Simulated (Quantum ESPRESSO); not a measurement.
# ZnCu: valence-band photoemission, part 6 of 18

Wanted: projected DOS of ZnCu, weighted into photoemission and X-ray emission spectra, at several levels of theory.

Quantum ESPRESSO 7.5; DFT, LDA, plane waves, ultrasoft GBRV pseudopotentials, scalar-relativistic (the session's first sound run).

So far. Step 5 (The base run: bands): Of the bands kept, 2 cross the Fermi level on this path. Step 6 (With PBEsol: self-consistent run): The run ends at a pressure of -4.62 GPa.

## Step 7: With PBEsol: levels for the DOS

Level of this step: DFT, PBEsol, plane waves, ultrasoft GBRV pseudopotentials, scalar-relativistic (Quantum ESPRESSO).

The levels for the density of states are solved on the fixed potential, without another SCF cycle.

Contents of nscf.in:

```
&control
  calculation = 'nscf'
  prefix = 'pes'
  outdir = './tmp'
  pseudo_dir = './pp'
  verbosity = 'high'
/
&system
  ibrav = 0
  nat = 2
  ntyp = 2
  ecutwfc = 40.0
  ecutrho = 200.0
  occupations = 'smearing'
  nbnd = 28
  smearing = 'fd'
  degauss = 0.00367
/
&electrons
  conv_thr = 1.2e-08
  mixing_beta = 0.5
  electron_maxstep = 120
  diago_full_acc = .true.
/
ATOMIC_SPECIES
Zn 65.3800 zn_pbesol_v1.uspp.F.UPF
Cu 63.5460 cu_pbesol_v1.2.uspp.F.UPF
CELL_PARAMETERS angstrom
 2.945000000 0.000000000 0.000000000
 0.000000000 2.945000000 0.000000000
 0.000000000 0.000000000 2.945000000
ATOMIC_POSITIONS crystal
Zn 0.500000000 0.500000000 0.500000000
Cu 0.000000000 0.000000000 0.000000000
K_POINTS automatic
20 20 20 0 0 0
```

Command:

```bash
$ OMP_NUM_THREADS=1 mpirun -n 4 pw.x -nk 4 -in nscf.in > nscf.out
```

Output:

```text
[banner, memory and clock lines left out]
Program PWSCF v.7.5 starts

          URL

     Atomic positions and unit cell read from directory:
     ./tmp/pes.save/

     Message from routine setup:
     using ibrav=0 with symmetry is DISCOURAGED, use correct ibrav instead

     G-vector sticks info

     bravais-lattice index     =            0
     lattice parameter (alat)  =       5.5652  a.u.
     unit-cell volume          =     172.3664 (a.u.)^3
     number of atoms/cell      =            2
     number of atomic types    =            2
     number of electrons       =        39.00
     number of Kohn-Sham states=           28
     kinetic-energy cutoff     =      40.0000  Ry
     charge density cutoff     =     200.0000  Ry
     Exchange-correlation= SLA  PW   PSX  PSC
                           (   1   4  10   8   0   0   0)

     celldm(1)=   5.565243  celldm(2)=   0.000000  celldm(3)=   0.000000
     celldm(4)=   0.000000  celldm(5)=   0.000000  celldm(6)=   0.000000

     crystal axes: (cart. coord. in units of alat)
               a(1) = (   1.000000   0.000000   0.000000 )
               a(2) = (   0.000000   1.000000   0.000000 )
               a(3) = (   0.000000   0.000000   1.000000 )

     reciprocal axes: (cart. coord. in units 2 pi/alat)
               b(1) = (  1.000000  0.000000  0.000000 )
               b(2) = (  0.000000  1.000000  0.000000 )
               b(3) = (  0.000000  0.000000  1.000000 )

     PseudoPot. # 1 for Zn read from file:
     ./pp/zn_pbesol_v1.uspp.F.UPF
     Pseudo is Ultrasoft, Zval = 20.0
     Generated by new atomic code, or converted to UPF format
     Using radial grid of  943 points,  6 beta functions with:
                l(1) =   0
                l(2) =   0
                l(3) =   1
                l(4) =   1
                l(5) =   2
                l(6) =   2
     Q(r) pseudized with  8 coefficients,  rinner =    1.100   1.100   1.100
                                                       1.100   1.100

     PseudoPot. # 2 for Cu read from file:
     ./pp/cu_pbesol_v1.2.uspp.F.UPF
     Pseudo is Ultrasoft + core correction, Zval = 19.0
     Generated by new atomic code, or converted to UPF format
     Using radial grid of  867 points,  6 beta functions with:
                l(1) =   0
                l(2) =   0
                l(3) =   1
                l(4) =   1
                l(5) =   2
                l(6) =   2
     Q(r) pseudized with  8 coefficients,  rinner =    1.150   1.150   1.150
                                                       1.150   1.150

     atomic species   valence    mass     pseudopotential
     Zn               20.00    65.38000     Zn( 1.00)
     Cu               19.00    63.54600     Cu( 1.00)

     48 Sym. Ops., with inversion, found

                                    s                        frac. trans.

      isym =  1     identity

 cryst.   s( 1) = (     1          0          0      )
                  (     0          1          0      )
                  (     0          0          1      )

 cart.    s( 1) = (  1.0000000  0.0000000  0.0000000 )
                  (  0.0000000  1.0000000  0.0000000 )
                  (  0.0000000  0.0000000  1.0000000 )

      isym =  2     180 deg rotation - cart. axis [0,0,1]

 cryst.   s( 2) = (    -1          0          0      )
                  (     0         -1          0      )
                  (     0          0          1      )

 cart.    s( 2) = ( -1.0000000  0.0000000  0.0000000 )
                  (  0.0000000 -1.0000000  0.0000000 )
                  (  0.0000000  0.0000000  1.0000000 )

      isym =  3     180 deg rotation - cart. axis [0,1,0]

 cryst.   s( 3) = (    -1          0          0      )
                  (     0          1          0      )
                  (     0          0         -1      )

 cart.    s( 3) = ( -1.0000000  0.0000000  0.0000000 )
                  (  0.0000000  1.0000000  0.0000000 )
                  (  0.0000000  0.0000000 -1.0000000 )

      isym =  4     180 deg rotation - cart. axis [1,0,0]

 cryst.   s( 4) = (     1          0          0      )
                  (     0         -1          0      )
                  (     0          0         -1      )

 cart.    s( 4) = (  1.0000000  0.0000000  0.0000000 )
                  (  0.0000000 -1.0000000  0.0000000 )
                  (  0.0000000  0.0000000 -1.0000000 )

      isym =  5     180 deg rotation - cart. axis [1,1,0]

 cryst.   s( 5) = (     0          1          0      )
[...]
cart.    s( 5) = (  0.0000000  1.0000000  0.0000000 )
[...]
isym =  6     180 deg rotation - cart. axis [1,-1,0]

 cryst.   s( 6) = (     0         -1          0      )
[...]
cart.    s( 6) = (  0.0000000 -1.0000000  0.0000000 )
[...]
isym =  7      90 deg rotation - cart. axis [0,0,-1]

 cryst.   s( 7) = (     0         -1          0      )
[...]
cart.    s( 7) = (  0.0000000  1.0000000  0.0000000 )
[...]
isym =  8      90 deg rotation - cart. axis [0,0,1]

 cryst.   s( 8) = (     0          1          0      )
[...]
cart.    s( 8) = (  0.0000000 -1.0000000  0.0000000 )
[...]
isym =  9     180 deg rotation - cart. axis [1,0,1]

 cryst.   s( 9) = (     0          0          1      )
[...]
cart.    s( 9) = (  0.0000000  0.0000000  1.0000000 )
[...]
isym = 10     180 deg rotation - cart. axis [-1,0,1]

 cryst.   s(10) = (     0          0         -1      )
[...]
cart.    s(10) = (  0.0000000  0.0000000 -1.0000000 )
[...]
isym = 11      90 deg rotation - cart. axis [0,1,0]

 cryst.   s(11) = (     0          0         -1      )
[...]
cart.    s(11) = (  0.0000000  0.0000000  1.0000000 )
[...]
isym = 12      90 deg rotation - cart. axis [0,-1,0]

 cryst.   s(12) = (     0          0          1      )
[...]
cart.    s(12) = (  0.0000000  0.0000000 -1.0000000 )
[...]
isym = 13     180 deg rotation - cart. axis [0,1,1]

 cryst.   s(13) = (    -1          0          0      )
[...]
cart.    s(13) = ( -1.0000000  0.0000000  0.0000000 )
[...]
isym = 14     180 deg rotation - cart. axis [0,1,-1]

 cryst.   s(14) = (    -1          0          0      )
[...]
cart.    s(14) = ( -1.0000000  0.0000000  0.0000000 )
[...]
isym = 15      90 deg rotation - cart. axis [-1,0,0]

 cryst.   s(15) = (     1          0          0      )
[...]
Davidson diagonalization with overlap

     Computing kpt #:     1  of    72 on this pool

     Computing kpt #:     2  of    72 on this pool

     Computing kpt #:     3  of    72 on this pool

     Computing kpt #:     4  of    72 on this pool

     Computing kpt #:     5  of    72 on this pool

     Computing kpt #:     6  of    72 on this pool

     Computing kpt #:     7  of    72 on this pool

     Computing kpt #:     8  of    72 on this pool

     Computing kpt #:     9  of    72 on this pool

     Computing kpt #:    10  of    72 on this pool

     Computing kpt #:    11  of    72 on this pool

     Computing kpt #:    12  of    72 on this pool

     Computing kpt #:    13  of    72 on this pool

     Computing kpt #:    14  of    72 on this pool

     Computing kpt #:    15  of    72 on this pool

     Computing kpt #:    16  of    72 on this pool

[...]
Computing kpt #:    65  of    72 on this pool

     Computing kpt #:    66  of    72 on this pool

     Computing kpt #:    67  of    72 on this pool

     Computing kpt #:    68  of    72 on this pool

     Computing kpt #:    69  of    72 on this pool

     Computing kpt #:    70  of    72 on this pool

     Computing kpt #:    71  of    72 on this pool

     Computing kpt #:    72  of    72 on this pool

     ethr =  3.08E-11,  avg # of iterations = 26.2

     End of band structure calculation

          k = 0.0000 0.0000 0.0000 (   739 PWs)   bands (ev):

  -110.4795 -97.1510 -64.7884 -64.7884 -64.7884 -54.6911 -54.6911 -54.6911
     5.0884   7.6960   7.6960   8.4043   8.4043   8.4043  11.9395  11.9395
    12.8012  12.8012  12.8012  21.6288  21.6288  21.6288  26.7756  26.7756
    27.6939  38.6722  38.6722  38.6722

     occupation numbers
     1.0000   1.0000   1.0000   1.0000   1.0000   1.0000   1.0000   1.0000
     1.0000   1.0000   1.0000   1.0000   1.0000   1.0000   1.0000   1.0000
     1.0000   1.0000   1.0000   0.0000   0.0000   0.0000   0.0000   0.0000
     0.0000   0.0000   0.0000   0.0000

          k = 0.0000 0.0000 0.0500 (   739 PWs)   bands (ev):

  -110.4795 -97.1510 -64.7886 -64.7884 -64.7884 -54.6914 -54.6911 -54.6911
     5.1338   7.7015   7.7059   8.4002   8.4002   8.4064  11.9366  11.9439
    12.7851  12.7851  12.7992  21.1666  21.6990  21.6990  26.7988  27.0610
    27.9688  38.0939  38.3711  38.3711

     occupation numbers
     1.0000   1.0000   1.0000   1.0000   1.0000   1.0000   1.0000   1.0000
     1.0000   1.0000   1.0000   1.0000   1.0000   1.0000   1.0000   1.0000
     1.0000   1.0000   1.0000   0.0000   0.0000   0.0000   0.0000   0.0000
     0.0000   0.0000   0.0000   0.0000

          k = 0.0000 0.0000 0.1000 (   743 PWs)   bands (ev):

  -110.4795 -97.1510 -64.7889 -64.7884 -64.7884 -54.6921 -54.6911 -54.6911
     5.2694   7.7173   7.7350   8.3883   8.3883   8.4124  11.9281  11.9553
    12.7394  12.7394  12.7937  20.1151  21.9069  21.9069  26.8687  27.3248
    29.0535  36.9862  37.3086  37.3086

     occupation numbers
     1.0000   1.0000   1.0000   1.0000   1.0000   1.0000   1.0000   1.0000
[...]
0.0000   0.0000   0.0000   0.0000

          k = 0.0000 0.0000 0.1500 (   735 PWs)   bands (ev):

[...]
30.6482  35.8135  35.9796  35.9796

     occupation numbers
[...]
0.0000   0.0000   0.0000   0.0000

          k = 0.0000 0.0000 0.2000 (   739 PWs)   bands (ev):

[...]
32.4668  34.6298  34.6298  34.6861

     occupation numbers
[...]
0.0000   0.0000   0.0000   0.0000

          k = 0.0000 0.0000 0.2500 (   743 PWs)   bands (ev):

[...]
33.3093  33.3093  33.6350  34.3968

     occupation numbers
[...]
0.0000   0.0000   0.0000   0.0000

          k = 0.0000 0.0000 0.3000 (   739 PWs)   bands (ev):

[...]
32.0336  32.0336  32.6733  33.5403

     occupation numbers
[...]
0.0000   0.0000   0.0000   0.0000

          k = 0.0000 0.0000 0.3500 (   735 PWs)   bands (ev):

[...]
30.8100  30.8100  31.8094  32.5238

     occupation numbers
[...]
0.0000   0.0000   0.0000   0.0000

          k = 0.0000 0.0000 0.4000 (   736 PWs)   bands (ev):

[...]
occupation numbers
[...]
k = 0.0000 0.0000 0.4500 (   732 PWs)   bands (ev):

[...]
occupation numbers
[...]
k = 0.0000 0.0000-0.5000 (   756 PWs)   bands (ev):

[...]
occupation numbers
[...]
k = 0.0000 0.0500 0.0500 (   740 PWs)   bands (ev):

[...]
occupation numbers
[...]
k = 0.0000 0.0500 0.1000 (   742 PWs)   bands (ev):

[...]
occupation numbers
[...]
k = 0.0000 0.0500 0.1500 (   739 PWs)   bands (ev):

[...]
occupation numbers
[...]
k = 0.0000 0.0500 0.2000 (   743 PWs)   bands (ev):

[...]
occupation numbers
[...]
k = 0.0000 0.0500 0.2500 (   741 PWs)   bands (ev):

[...]
occupation numbers
[...]
k = 0.0000 0.0500 0.3000 (   738 PWs)   bands (ev):

[...]
k = 0.0000 0.0500-0.5000 (   738 PWs)   bands (ev):

[...]
k = 0.0000 0.1000-0.5000 (   740 PWs)   bands (ev):

[...]
k = 0.0000 0.1500-0.5000 (   748 PWs)   bands (ev):

[...]
[... cut ...]
 0.0000   0.0000   0.0000
[...]
k = 0.1000 0.1000-0.5000 (   740 PWs)   bands (ev):

[...]
k = 0.1000 0.1500-0.5000 (   740 PWs)   bands (ev):

[...]
k = 0.1000 0.2000-0.5000 (   740 PWs)   bands (ev):

[...]
k = 0.1000 0.2500 0.4000 (   742 PWs)   bands (ev):

[...]
k = 0.1000 0.2500 0.4500 (   743 PWs)   bands (ev):

[...]
occupation numbers
[...]
k = 0.1000 0.2500-0.5000 (   738 PWs)   bands (ev):

[...]
occupation numbers
[...]
k = 0.1000 0.3000 0.3000 (   734 PWs)   bands (ev):

[...]
occupation numbers
[...]
k = 0.1000 0.3000 0.3500 (   735 PWs)   bands (ev):

[...]
occupation numbers
[...]
k = 0.1000 0.3000 0.4000 (   736 PWs)   bands (ev):

[...]
occupation numbers
[...]
0.0000   0.0000   0.0000   0.0000

          k = 0.1000 0.3000 0.4500 (   735 PWs)   bands (ev):

[...]
31.3084  32.0069  35.3450  36.0365

     occupation numbers
[...]
0.0000   0.0000   0.0000   0.0000

          k = 0.1000 0.3000-0.5000 (   732 PWs)   bands (ev):

[...]
31.3795  32.1499  35.1412  35.9086

     occupation numbers
[...]
1.0000   1.0000   1.0000   1.0000   0.0000   0.0000   0.0000   0.0000
     0.0000   0.0000   0.0000   0.0000

          k = 0.1000 0.3500 0.3500 (   740 PWs)   bands (ev):

  -110.4791 -97.1501 -64.7923 -64.7923 -64.7883 -54.6985 -54.6984 -54.6910
     7.6342   7.8920   8.1612   8.1990   8.4299   9.7194  11.7465  12.2306
    12.3086  12.6931  12.7113  15.5120  17.7824  22.0232  24.9187  29.8326
    29.9303  31.4295  36.0716  36.7966

     occupation numbers
     1.0000   1.0000   1.0000   1.0000   1.0000   1.0000   1.0000   1.0000
     1.0000   1.0000   1.0000   1.0000   1.0000   1.0000   1.0000   1.0000
     1.0000   1.0000   1.0000   0.3779   0.0000   0.0000   0.0000   0.0000
     0.0000   0.0000   0.0000   0.0000

          k = 0.1000 0.3500 0.4000 (   734 PWs)   bands (ev):

  -110.4791 -97.1501 -64.7929 -64.7923 -64.7883 -54.6995 -54.6983 -54.6909
     7.6198   7.8928   8.1420   8.180
```

The job ended after 12 s (4 MPI ranks of Arm Neoverse V2, shared host; 49 s of CPU time).

Numbers from this step:

| Property | Result |
| --- | --- |
| Fermi energy | 15.49 eV |

(Continued in part 7 of 18.)

[Logs are printed without paths, hosts, clocks, repeated set-up lines and the standing remarks that a program may print on its own settings, such as how far it seeks lower states.]

[Hosts, paths, dates, database ids (printed as entryN), source tags and the programs' standing remarks are cut or masked in the printed files.]

[Maps of the electrostatic potential energy from the unnamed code leave out the sawtooth potential of an applied field or a dipole correction, so their vacuum need not be flat; work functions include it.]

[Peak lists hold at most the 14 tallest peaks of each spectrum; further lines can be left out.]
